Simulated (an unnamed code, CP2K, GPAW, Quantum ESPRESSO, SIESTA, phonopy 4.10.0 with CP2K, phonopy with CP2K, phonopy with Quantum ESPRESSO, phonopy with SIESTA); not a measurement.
# YAlS3 (Pm-3m): frozen phonons in the unit cell, part 3 of 3

Wanted: relaxed cell and Γ modes of YAlS3 (Pm-3m), from more than one program.

Quantum ESPRESSO 7.5; DFT LDA, plane waves, GBRV ultrasoft pseudopotentials (first level; the others are named where they enter).

So far, highest optical zone-centre mode (no LO-TO term) (cm⁻¹): step 5 (from forces to phonons, Quantum ESPRESSO LDA (own cell)) 482; step 8 (from forces to phonons, SIESTA LDA DZP (own cell)) 502.

The structure was built from a prototype and need not be the compound's stable phase.

## (12) Force constants by phonopy, CP2K GFN1-xTB

Level of this step: GFN1-xTB tight binding, periodic (phonopy 4.10.0 with CP2K).

File phonons.py:

```python
import numpy as np
import phonopy

ph = phonopy.load('phonopy_disp.yaml', produce_fc=False, is_nac=False)
f = np.load('forces.npy')
ph.forces = f - f.mean(axis=1, keepdims=True)
ph.produce_force_constants()
ph.symmetrize_force_constants()
ph.run_qpoints([[0, 0, 0]])
print('THz', np.round(ph.qpoints.frequencies[0], 3))
ph.set_irreps([0, 0, 0], degeneracy_tolerance=0.05)
ph.show_irreps()
```

Started as:

```sh
$ python phonons.py
```

Log:

```text
THz [-0.    -0.     0.     2.231  2.231  2.231  2.274  2.274  2.274  5.856
  5.856  5.856 14.87  14.87  14.87 ]

-------------------------------
  Irreducible representations
-------------------------------
q-point: [0. 0. 0.]
Point group: m-3m
Point group at q-point: m-3m

Original rotation matrices:

     1         2         3         4         5         6
 --------  --------  --------  --------  --------  --------
  1  0  0  -1  0  0   0 -1  0   0  1  0  -1  0  0   1  0  0
  0  1  0   0 -1  0   1  0  0  -1  0  0   0 -1  0   0  1  0
  0  0  1   0  0 -1   0  0  1   0  0 -1   0  0  1   0  0 -1

     7         8         9        10        11        12
 --------  --------  --------  --------  --------  --------
[...]
13        14        15        16        17        18
 --------  --------  --------  --------  --------  --------
[...]
37        38        39        40        41        42
[...]
43        44        45        46        47        48
[...]
Transformation matrix:

 1.000  0.000  0.000
 0.000  1.000  0.000
[...]
C2        sgd       C3        S6        C4        S4
[...]
C3        S6        C2        sgd       C3        S6
[...]
C4        S4        C3        S6        C4        S4
[...]
C3        S6        C2        sgd       C3        S6
 --------  --------  --------  --------  --------  --------
[...]
C2        sgd       C3        S6        C4        S4
 --------  --------  --------  --------  --------  --------
[...]
0  0 -1   0  0  1   0  0 -1   0  0  1   0  0 -1   0  0  1
  0 -1  0   0  1  0  -1  0  0   1  0  0   0  1  0   0 -1  0

Character table:

  1 (  -0.000): T1u
    ( 3,   0.0) ( 3, 180.0) ( 1,   0.0) ( 1, 180.0) ( 1, 180.0) ( 1,   0.0)
    ( 1,   0.0) ( 1, 180.0) ( 1, 180.0) ( 1,   0.0) ( 1, 180.0) ( 1,   0.0)
    ( 1, 180.0) ( 1,   0.0) ( 1, 180.0) ( 1,   0.0) ( 0,   0.0) ( 0,   0.0)
[...]
4 (   2.231): Not found. Try adjusting tolerance value in IRREPS.
[...]
10 (   5.856): T1u
[...]
13 (  14.870): T1u
[...]
( 0,   0.0) ( 0,   0.0) ( 1, 180.0) ( 1,   0.0) ( 0,   0.0) ( 0,   0.0)
    ( 1, 180.0) ( 1,   0.0) ( 0,   0.0) ( 0,   0.0) ( 1,   0.0) ( 1, 180.0)
```

Numbers from this step:

```yaml
highest_optical_zone_centre_mode_no_lo_to_term: 496 cm⁻¹
lowest_optical_zone_centre_mode: 74.41 cm⁻¹
```

No LO-TO term; unit eigenvectors of the mass-weighted matrix. Modes at Γ, with each element's share of the kinetic energy:

```tsv
mode	frequency (cm⁻¹)	Y %	Al %	S %
1	0.0	42	13	45
2	0.0	42	13	45
3	0.0	42	13	45
4	74.4	0	0	100
5	74.4	0	0	100
6	74.4	0	0	100
7	75.8	55	1	44
8	75.8	55	1	44
9	75.8	55	1	44
10	195.3	3	56	41
11	195.3	3	56	41
12	195.3	3	56	41
13	496.0	0	30	70
14	496.0	0	30	70
15	496.0	0	30	70
```

Displacements in mode 4 (74.4 cm⁻¹), the largest set to 1:
```
Y1   0.00  0.00  0.00
Al2  0.00  0.00  0.00
S3   0.28 -1.00  0.00
S4  -0.28  0.00 -0.03
S5   0.00  1.00  0.03
```

Displacements in mode 11 (195.3 cm⁻¹), the largest set to 1:
```
Y1   0.00 -0.14 -0.06
Al2  0.00  1.00  0.48
S3   0.00 -0.46  0.21
S4   0.00  0.45 -0.22
S5   0.00 -0.46 -0.22
```

The highest optical mode goes from 482 cm⁻¹ in the first level to 496 cm⁻¹ in the same cell, which was relaxed with LDA and not with GFN1-xTB. The imaginary modes of the first level are gone.

## (13) The two compared: Quantum ESPRESSO LDA GBRV ultrasoft 40 (own cell) and CP2K GFN1-xTB

Modes are paired by rank here, not by symmetry.

Worked out from the results:

| Quantity | Value |
| --- | --- |
| root-mean-square difference | 174.4 cm⁻¹ |
| largest difference | 242.5 cm⁻¹ |

Mode numbers are those of the first run; the acoustic modes at Γ are left out. Frequencies side by side, by row:

```tsv
q (reciprocal lattice)	mode	Quantum ESPRESSO LDA GBRV ultrasoft 40 (own cell) (cm⁻¹)	CP2K GFN1-xTB (cm⁻¹)
0 0 0	1	-168.1	74.41
0 0 0	2	-168.1	74.41
0 0 0	3	-168.1	74.41
0 0 0	4	-158.2	75.84
0 0 0	5	-158.2	75.84
0 0 0	6	-158.2	75.84
0 0 0	10	106.1	195.3
0 0 0	11	106.1	195.3
0 0 0	12	106.1	195.3
0 0 0	13	482.4	496
0 0 0	14	482.4	496
0 0 0	15	482.4	496
```

The largest difference on the solved modes is 242.5 cm⁻¹, 50 % of the first level's highest frequency, between 168i and 74 cm⁻¹ as paired by rank.

## (14) All levels side by side

Results are set side by side.

Optical modes at the zone centre, no LO-TO term. Levels:

```tsv
level	volume (Å³/atom)	highest (cm⁻¹)	median (cm⁻¹)	lowest optical (cm⁻¹)	imaginary modes
Quantum ESPRESSO LDA GBRV ultrasoft 40 (own cell)	18.71	482.4	-26.1	-168.1	6
SIESTA LDA DZP (own cell)	18.75	502.2	-24.7	-168.9	6
CP2K GFN1-xTB	18.71	496	135.6	74.4	0
```

The highest mode spans 482.4 to 502.2 cm⁻¹ over the rows.

## (15) Summary of results

* space group after relaxation: Pm-3m
* highest and lowest optical mode, Quantum ESPRESSO LDA GBRV ultrasoft 40 (own cell): 482 and -168 cm⁻¹
* highest and lowest optical mode, SIESTA LDA DZP (own cell): 502 and -169 cm⁻¹
* highest and lowest optical mode, CP2K GFN1-xTB: 496 and 74 cm⁻¹
* highest optical zone-centre mode (no LO-TO term) (first level): 482.4 cm⁻¹

**Reading.** With Quantum ESPRESSO LDA the optical modes of YAlS3 at the zone centre run from 168i to 482 cm⁻¹, so the structure is a saddle point at this level. In the first level's cell, CP2K GFN1-xTB misses Quantum ESPRESSO LDA GBRV ultrasoft 40 by 36 % of its highest frequency (root mean square). Each in its own relaxed cell, SIESTA LDA DZP misses Quantum ESPRESSO LDA GBRV ultrasoft 40 by 2.1 % of its highest frequency (root mean square). SIESTA LDA DZP (own cell) and CP2K GFN1-xTB stand 36 % apart by the same measure. Imaginary modes count as negative numbers here; near zero a small change of the force constants moves a frequency far, so these shares overstate differences in soft modes and another measure could rank the levels otherwise. Where modes are paired by rank, a crossing of modes can hide larger changes than these shares show. No phonons were obtained from GPAW LDA dzp. Only Quantum ESPRESSO LDA GBRV ultrasoft 40 (own cell) and SIESTA LDA DZP (own cell) have imaginary modes at the zone centre. Fitted and semiempirical models are trusted only near the systems that they were fitted to. These are harmonic frequencies at zero temperature: anharmonic shifts and linewidths and thermal expansion are left out. In a metal the frequencies hang on the k mesh and the smearing, most of all near Kohn anomalies. The unnamed code's run uses PAW files made for PBE under another functional. The structure is a hypothetical one, built on a prototype. The electrons are smeared by 0.0999611 and 0.1 eV in the forces, which acts like an electron temperature; in a metal or semimetal, modes can move by several per cent with it and with the k mesh.

Wall times in the study that this comes from, which may hold more runs than are used here (YAlS3, 5 atoms), on 4 threads of Arm Neoverse V1, shared host:

| program | run | level | k-mesh | cutoff | basis | supercell | wall time |
| --- | --- | --- | --- | --- | --- | --- | --- |
| unnamed code | SCF | LDA | 4×4×4 | 420 eV | – | – | 0.56 s |

[Host names and launcher messages were left out of these logs when they were recorded.]

[Logs are printed without paths, hosts, clocks, repeated set-up lines and the standing remarks that a program may print on its own settings, such as how far it seeks lower states.]

[Hosts, paths, dates, database ids (printed as entryN), source tags and the programs' standing remarks are cut or masked in the printed files.]
